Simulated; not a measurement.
# 4-layer 1T-PbCl2 (AA) in a perpendicular field, part 2 of 3

Wanted: the out-of-plane response of the 4-layer 1T-PbCl2 (AA). A positive field points along +c.

Plane-wave DFT, PBE-D3(BJ), built-in PAW (set soft_1); PAW set soft_1.

So far. Step 2 (Relaxation): The lattice constant a goes from 3.375 to 4.349 Å.

### 3. Atoms held, field 0

A sawtooth potential applies the field, turning back in the middle of the vacuum. With the dipole correction the typed value is the field outside the slab. The induced dipole is small, so the SCF threshold is tight.

The cell differs from the one that the last finished run ended in (c 72.777 → 38.107 Å).

Input file input.yaml:

```yaml
crystal:
  lattice:
    - [4.3490995173, 0.0, 0.0]
    - [-2.1745497587, 3.7664306656, 0.0]
    - [0.0, 0.0, 38.1068333052]
  atoms:
    - { symbol: Cl, position: [0.6666666667, 0.3333333333, 0.2361781135] }
    - { symbol: Pb, position: [0.0, 0.0, 0.2756492721] }
    - { symbol: Cl, position: [0.3333333333, 0.6666666667, 0.3148295099] }
    - { symbol: Cl, position: [0.6666666667, 0.3333333333, 0.3862097838] }
    - { symbol: Pb, position: [0.0, 0.0, 0.4253401389] }
    - { symbol: Cl, position: [0.3333333333, 0.6666666667, 0.4644603607] }
    - { symbol: Cl, position: [0.6666666667, 0.3333333333, 0.5355396393] }
    - { symbol: Pb, position: [0.0, 0.0, 0.5746598611] }
    - { symbol: Cl, position: [0.3333333333, 0.6666666667, 0.6137902162] }
    - { symbol: Cl, position: [0.6666666667, 0.3333333333, 0.6851704901] }
    - { symbol: Pb, position: [0.0, 0.0, 0.7243507279] }
    - { symbol: Cl, position: [0.3333333333, 0.6666666667, 0.7638218865] }
kpoints:
  mp_grid: { grid: [18, 18, 1] }
  band_path:
    path: [[0, 0, 0], [0.5, 0, 0], [0.33333333, 0.33333333, 0], [0, 0, 0]]
    npoints: 16
hamiltonian:
  xc: pbe
  dispersion: d3bj
  pseudopotentials: { kind: paw, paw: { folder: soft_1 } }
scf:
  occupations: { method: fermi_dirac, width: 0.02585 }
  convergence: { dr2_threshold: 1.0e-10 }
efield:
  axis: 3
  dipole_correction: true
  ramp_position: 0.97
  ramp_width: 0.06
  amplitude: 0
output:
  dos: { projected: true, e_range: [-6, 5] }
  write_potential: true
  write_density: true
  volumetric_format: npy
  elf: true
```

The run is started by

```
dft run input.yaml --threads 4 --pin off --max-ram 8192MiB --backend cpu --events-out ev --progress --plain --runs-dir out
```

Numbers of over 12 decimals in the logs are rounded to 6 here.

What it wrote:

```text
[...]
Crystal: 12 atoms, lattice volume = 624.212 Å³
Basis set: ecut = 420 eV, 12253 PW (Γ)
Bands: 68, of which v1, the nominal top of the filled ones, is band 56 counted from 1 (55 counted from 0)
Symmetry: 6 space group operations
k-points: 37 of 324 (time reversal used)
[...]
SCF iter   1: F=—  HF=-56290.053225 eV  |F-HF|=—  |Δ(HF+E_count)|=         —  Δρ=2.45e-2  dr2=8.99e0  ethr=3.10e-3  p=0.000 e·Å  D=8.97e-14 V/Å  ΔV_dip=-0.00 eV  dr2_dipole=3.06e-12  V_vac-E_F(+/−)=5.68/5.68 eV  ⟨swp⟩=10.2  Hψ=11697  notcnv=0
efield: sawtooth ramp at fractional position 0.9700 (set: `efield.ramp_position`, or a place that a band, a saddle search or an elastic batch's reference lends), width 0.0600; the density the first Hamiltonian is built on has a dipole p = 0.000 e·Å; the dipole correction subtracts the counter field D = 8.97e-14 V/Å, which shifts the + side's vacuum level by -0.00 eV against the − side's; the planar-averaged density in the ramp window peaks in size at 7.6e-7 e/Å³
[...]
SCF iter   2: F=—  HF=-56287.364869 eV  |F-HF|=—  |Δ(HF+E_count)|=    2.69e0  Δρ=8.80e-3  dr2=5.71e-1  ethr=3.10e-3  p=0.000 e·Å  D=6.16e-7 V/Å  ΔV_dip=-0.00 eV  dr2_dipole=4.48e-10  V_vac-E_F(+/−)=5.76/5.76 eV  ⟨swp⟩=3.0  Hψ=4571  notcnv=0  defer=256
[...]
SCF iter  12: F=-56287.312456 eV  HF=-56287.312456 eV  |F-HF|=0.00e0  |Δ(HF+E_count)|=   1.35e-9  Δρ=1.24e-7  dr2=9.81e-11  ethr=1.00e-12  p=-0.000 e·Å  D=-3.61e-8 V/Å  ΔV_dip=0.00 eV  dr2_dipole=1.11e-13  V_vac-E_F(+/−)=5.75/5.75 eV  ⟨swp⟩=10.9  Hψ=12220  notcnv=0
SCF 1 converged in 12 iterations: F = -56287.312456 eV  dr2 = 9.81e-11
[...]
NSCF: frozen V_eff on 49 k-points
efield: sawtooth ramp at fractional position 0.9700 (kept from the solve that this one continues, or follows in the run), width 0.0600; the density the first Hamiltonian is built on has a dipole p = -0.000 e·Å; the dipole correction subtracts the counter field D = -3.61e-8 V/Å, which shifts the + side's vacuum level by +0.00 eV against the − side's; the planar-averaged density in the ramp window peaks in size at 7.8e-7 e/Å³
[...]
SCF converged after 12 iterations
Free energy (F): -56287.312456 eV
[...]
Internal energy: -56287.312456 eV  (E = F + TS)
E sigma→0 (E₀):  -56287.312456 eV
Fermi energy:    0.421835 eV
Dipole field:    D = 0.000000 V/Å  (p = 0.000001 e·Å, saw-weighted, corrected)
Work function:   Φ+ = 5.7477 eV   Φ− = 5.7477 eV
Levels:          The Fermi level and band energies are counted from a zero that moves with the ramp; work functions are not
[...]
--- Band table (eV; the first three rows and the last of 37) ---
  k-point 0: bands = [... 52 lower, -1.9908, -1.6591, -1.4735, -1.3400, 1.8088, 1.8879, 1.9885, 2.0757, ... 8 higher]
  k-point 1: bands = [... 52 lower, -1.9136, -1.6387, -1.4695, -1.3539, 1.8815, 1.9576, 2.0548, 2.1403, ... 8 higher]
  k-point 2: bands = [... 52 lower, -1.7199, -1.5786, -1.4634, -1.3865, 2.0713, 2.1439, 2.2356, 2.3182, ... 8 higher]
  k-point 36: bands = [... 52 lower, -1.3633, -1.2392, -1.1052, -1.0036, 3.8137, 3.8137, 3.9096, 3.9096, ... 8 higher]
```

Run time: 60 s. Hardware: 4 threads of Intel Xeon Platinum 8375C at 2.90GHz (Ice Lake), shared host; peak memory 2.4 GiB; 3.9 min of CPU time.

The column dr2 measures how far the density is from self-consistency, as an energy; F and HF (Harris–Foulkes) agree once it is small.

Numbers from this step:

```yaml
dipole_along_the_normal: 7.51e-7 e·Å
gap_along_the_path: 2.812 eV
smallest_direct_gap_along_the_path: 3.149 eV
ionisation_energy_upper_face: 7.173 eV
electron_affinity_upper_face: 4.361 eV
gap_the_smaller_of_path_and_mesh: 2.812 eV
```

Running mean over a fixed 2.5 Å (it still follows the layers) of the planar mean; the ramp of the sawtooth is left out. The electron's electrostatic potential energy less the Fermi level by z:

```csv
z (Å),electron's electrostatic potential energy less the Fermi level (eV)
4,5.75
5,5.75
6,5.74
7,5.45
8,2.82
9,-0.955
10,-4.31
11,-4.34
12,-1.04
13,2.02
14,1.53
15,-2.34
16,-4.47
17,-3.87
18,0.214
19,2.19
20,0.601
21,-3.57
22,-4.47
23,-2.80
24,1.25
25,2.14
26,-0.571
27,-4.22
28,-4.38
29,-1.45
30,2.46
31,5.31
32,5.73
33,5.75
34,5.75
```

The density of states has structure finer than the step of the table below, so its rows give means over 0.25 eV, whole bins alone (the curve runs from -6 to 3.04 eV). Peaks (eV: height): -3.900: 20.1, -3.410: 23.7, -2.800: 38.6, -2.610: 33.6, -2.440: 46.9, -1.750: 30.1, 2.440: 12.2.

The density of states by energy, zero at the Fermi level of the run, which the smearing sets inside the gap; means over each step:

```csv
energy (eV),density of states (states/eV a cell)
-5.00,0
-4.75,0.854
-4.50,6.74
-4.25,13.1
-4.00,16.2
-3.75,16.0
-3.50,19.2
-3.25,16.4
-3.00,18.0
-2.75,28.2
-2.50,22.3
-2.25,1.25
-2.00,6.15
-1.75,23.0
-1.50,2.59
-1.25,0
-1.00,0
-0.75,0
-0.50,0
-0.25,0
0.00,0
0.25,0
0.50,0
0.75,0
1.00,0
1.25,6.8e-4
1.50,0.547
1.75,1.55
2.00,2.34
2.25,5.51
2.50,9.99
2.75,6.41
```

Projected DOS per atom over height of the atomic layer and energy from the Fermi level. Layers: Cl Pb Cl Cl Pb Cl Cl Pb Cl Cl Pb Cl from below.

Ten even steps from '_' (0.00 states/eV) to '@' (3.54 states/eV), each cell a mean:
```
__--____--____--____--__
__==____==____==____==__
__..____..____..____..__
________________________
________________________
________________________
________________________
________________________
________________________
________________________
________________________
==..====..====..====..==
..__....__....__....__..
**__****__****__****__**
@@__**##__####__##**__@@
++..++++..++++..++++..++
==..++==..====..==++..==
--::==--::====::--==::--
____................____
________________________
________________________
________________________
```
Columns: height of the atomic layer (Å) from 9 to 29.1 (not evenly spaced); rows upwards: energy from the Fermi level (eV) from -5.96 to 3.04.

Electronic bands along the path, in eV, zero at the Fermi level of the run, which the smearing sets inside the gap:

```csv
point,band 53,band 54,band 55,band 56,band 57,band 58,band 59,band 60
Γ,-2.41,-2.08,-1.90,-1.76,1.39,1.47,1.57,1.65
halfway,-2.01,-1.89,-1.76,-1.68,2.11,2.20,2.32,2.43
M,-1.88,-1.86,-1.81,-1.78,2.38,2.40,2.42,2.43
halfway,-1.77,-1.73,-1.68,-1.62,2.78,2.80,2.85,2.89
K,-1.79,-1.66,-1.53,-1.43,3.39,3.39,3.49,3.49
halfway,-1.82,-1.79,-1.75,-1.72,2.47,2.56,2.67,2.77
Γ,-2.41,-2.08,-1.90,-1.76,1.39,1.47,1.57,1.65
```

ELF in the ca plane at fractional y = 0.000, with atoms of Pb within 0.2 Å of it. It is the smooth field of the valence electrons, not physical close to the nuclei.

Ten even steps from '0' (0.00) to '9' (0.70), each cell a mean:
```
00000000000000000000246301563100000025620265
00000000000000000000125655642000000013665664
00000000000000000112112455321210001211345431
00000000000000001356642111125651003653211113
00000000000000012579985100269972015897410137
00000000000000012589996200379972016998510148
00000000000000002468863111247862004786211125
00000000000000001234321233222331002332233322
00000000000000000001124666531100000012466642
00000000000000000000146523653000000024642465
00000000000000000000256200464100000035610156
```
Columns run along c (16.0 Å, from fractional 0.05 to 0.47 of the cell), rows up along a (4.3 Å). Atoms in or near the plane, at fractional coordinates: Pb at (0.28, 0.00), Pb at (0.43, 0.00).

Electrostatic potential energy in the ca plane at fractional y = 0.000, with atoms of Pb within 0.2 Å of it. With pseudopotentials it is smooth inside the atoms' cores, unlike the true potential.

Ten even steps from '0' (-40 eV) to '9' (6 eV), each cell a mean:
```
99999999999999999999872000048999999986100006
99999999999999999999986100378999999998510147
99999999999999999999998766789999999998866678
99999999999999999999999888899999999999988899
99999999999999999999999999999999999999999999
99999999999999999999999999999999999999999999
99999999999999999999999999999999999999999999
99999999999999999999998878899999999999887889
99999999999999999999987423589999999998642368
99999999999999999999984000068999999987200027
99999999999999999999871010048999999986001005
```
Columns run along c (16.0 Å, from fractional 0.05 to 0.47 of the cell; values clipped at the 3rd and 97th percentile), rows up along a (4.3 Å). Atoms in or near the plane, at fractional coordinates: Pb at (0.28, 0.00), Pb at (0.43, 0.00).

Valence density in the ca plane at fractional y = 0.000, with atoms of Pb within 0.2 Å of it. It is the smooth field of the valence electrons, not physical close to the nuclei.

Ten steps, logarithmic in the rise over the least value, from '0' (0.0 e/Å³) to '9' (7.4 e/Å³), each cell a mean:
```
00000000000000000000136899752000000013689974
00000000000000000000124677531000000012567753
00000000000000000000112344321100000112234432
00000000000000000011121121122110001112112112
00000000000000000012222111122211001222111112
00000000000000000012222111122221011222111112
00000000000000000011221111122211001222111112
00000000000000000001112222221110000111222221
00000000000000000000113565421100000012356542
00000000000000000000125788742000000013688863
00000000000000000000136899852000000014799974
```
Columns run along c (16.0 Å, from fractional 0.05 to 0.47 of the cell), rows up along a (4.3 Å). Atoms in or near the plane, at fractional coordinates: Pb at (0.28, 0.00), Pb at (0.43, 0.00).

The gap is 2.81 eV, with the valence edge 7.17 eV and the conduction edge 4.36 eV under the upper vacuum level. Spin-orbit coupling, left out in this run, matters for the bands of elements this heavy.

### 4. Single point, field 0.1 V/Å

Changes to input.yaml since step 3:

```diff
@@ -33,7 +33,6 @@
   dipole_correction: true
-  ramp_position: 0.97
-  ramp_width: 0.06
-  amplitude: 0
+  ramp_position: 0.9664
+  ramp_width: 0.0672
+  amplitude: 0.1
 output:
-  dos: { projected: true, e_range: [-6, 5] }
   write_potential: true
@@ -41,2 +40 @@
   volumetric_format: npy
-  elf: true
```

What it wrote:

```text
[...]
Crystal: 12 atoms, lattice volume = 624.212 Å³
Basis set: ecut = 420 eV, 12253 PW (Γ)
Bands: 68, of which v1, the nominal top of the filled ones, is band 56 counted from 1 (55 counted from 0)
Symmetry: 6 space group operations
k-points: 37 of 324 (time reversal used)
[...]
k-point 0: bands = [... 52 lower, -1.8012, -1.7003, -1.4785, -1.2340, 1.6323, 1.8505, 2.0371, 2.2398, ... 8 higher]
  k-point 1: bands = [... 52 lower, -1.7914, -1.6694, -1.4697, -1.2376, 1.7038, 1.9179, 2.1041, 2.3072, ... 8 higher]
  k-point 2: bands = [... 52 lower, -1.7750, -1.6032, -1.4358, -1.2373, 1.8931, 2.0989, 2.2847, 2.4905, ... 8 higher]
  k-point 36: bands = [... 52 lower, -1.5062, -1.2761, -1.0782, -0.8507, 3.6436, 3.6562, 3.8332, 3.8877, ... 8 higher]
[key lines of the parts left out:]
SCF converged after 12 iterations
Free energy (F): -56287.319568 eV
Fermi energy:    0.414024 eV
Dipole field:    D = 0.041229 V/Å  (p = 0.142225 e·Å, saw-weighted, corrected)
```

Elapsed: 65 s, on 4 threads; peak memory 2.2 GiB; 4.3 min of CPU time.

The dipole is 0.142 e·Å, and the gap 2.483 eV.

### 5. Single point, field -0.1 V/Å

Changes to input.yaml since step 4:

```diff
@@ -35,3 +35,3 @@
   ramp_width: 0.0672
-  amplitude: 0.1
+  amplitude: -0.1
 output:
```

What it wrote:

```text
[...]
Crystal: 12 atoms, lattice volume = 624.212 Å³
Basis set: ecut = 420 eV, 12253 PW (Γ)
Bands: 68, of which v1, the nominal top of the filled ones, is band 56 counted from 1 (55 counted from 0)
Symmetry: 6 space group operations
k-points: 37 of 324 (time reversal used)
[...]
k-point 0: bands = [... 52 lower, -1.8012, -1.7003, -1.4785, -1.2340, 1.6323, 1.8505, 2.0371, 2.2398, ... 8 higher]
  k-point 1: bands = [... 52 lower, -1.7914, -1.6694, -1.4697, -1.2376, 1.7038, 1.9179, 2.1041, 2.3072, ... 8 higher]
  k-point 2: bands = [... 52 lower, -1.7750, -1.6032, -1.4358, -1.2373, 1.8931, 2.0989, 2.2847, 2.4905, ... 8 higher]
  k-point 36: bands = [... 52 lower, -1.5062, -1.2761, -1.0782, -0.8507, 3.6436, 3.6562, 3.8332, 3.8877, ... 8 higher]
[key lines of the parts left out:]
SCF converged after 12 iterations
Free energy (F): -56287.319568 eV
Fermi energy:    0.414024 eV
Dipole field:    D = -0.041229 V/Å  (p = -0.142225 e·Å, saw-weighted, corrected)
```

The job ended after 58 s (4 threads; peak memory 2.2 GiB).

The dipole is -0.142 e·Å, and the gap 2.483 eV.

### 6. Single point, field 0.2 V/Å

Changes to input.yaml since step 5:

```diff
@@ -35,3 +35,3 @@
   ramp_width: 0.0672
-  amplitude: -0.1
+  amplitude: 0.2
 output:
```

What it wrote:

```text
[...]
Crystal: 12 atoms, lattice volume = 624.212 Å³
Basis set: ecut = 420 eV, 12253 PW (Γ)
Bands: 68, of which v1, the nominal top of the filled ones, is band 56 counted from 1 (55 counted from 0)
Symmetry: 6 space group operations
k-points: 37 of 324 (time reversal used)
[...]
k-point 0: bands = [... 52 lower, -1.8611, -1.5675, -1.4078, -1.0408, 1.3770, 1.7645, 2.1239, 2.4911, ... 8 higher]
  k-point 1: bands = [... 52 lower, -1.8417, -1.5681, -1.3817, -1.0331, 1.4477, 1.8313, 2.1907, 2.5595, ... 8 higher]
  k-point 2: bands = [... 52 lower, -1.7527, -1.5756, -1.3249, -1.0018, 1.6364, 2.0111, 2.3706, 2.7441, ... 8 higher]
  k-point 36: bands = [... 52 lower, -1.6291, -1.3596, -0.9971, -0.6069, 3.3942, 3.4079, 3.5786, 3.8060, ... 8 higher]
[key lines of the parts left out:]
SCF converged after 13 iterations
Free energy (F): -56287.340903 eV
Fermi energy:    0.410498 eV
Dipole field:    D = 0.082471 V/Å  (p = 0.284492 e·Å, saw-weighted, corrected)
```

Run time: 56 s. Hardware: 4 threads; peak memory 2.2 GiB; 3.7 min of CPU time.

The dipole is 0.284 e·Å, and the gap 1.984 eV.

[end of part 2 of 3]

[Logs are printed without paths, hosts, clocks, repeated set-up lines and the standing remarks that a program may print on its own settings, such as how far it seeks lower states.]

[Hosts, paths, dates, database ids (printed as entryN), source tags and the programs' standing remarks are cut or masked in the printed files.]

[Maps of the electrostatic potential energy from the program leave out the sawtooth potential of an applied field or a dipole correction, so their vacuum need not be flat; planar profiles and work functions include it.]
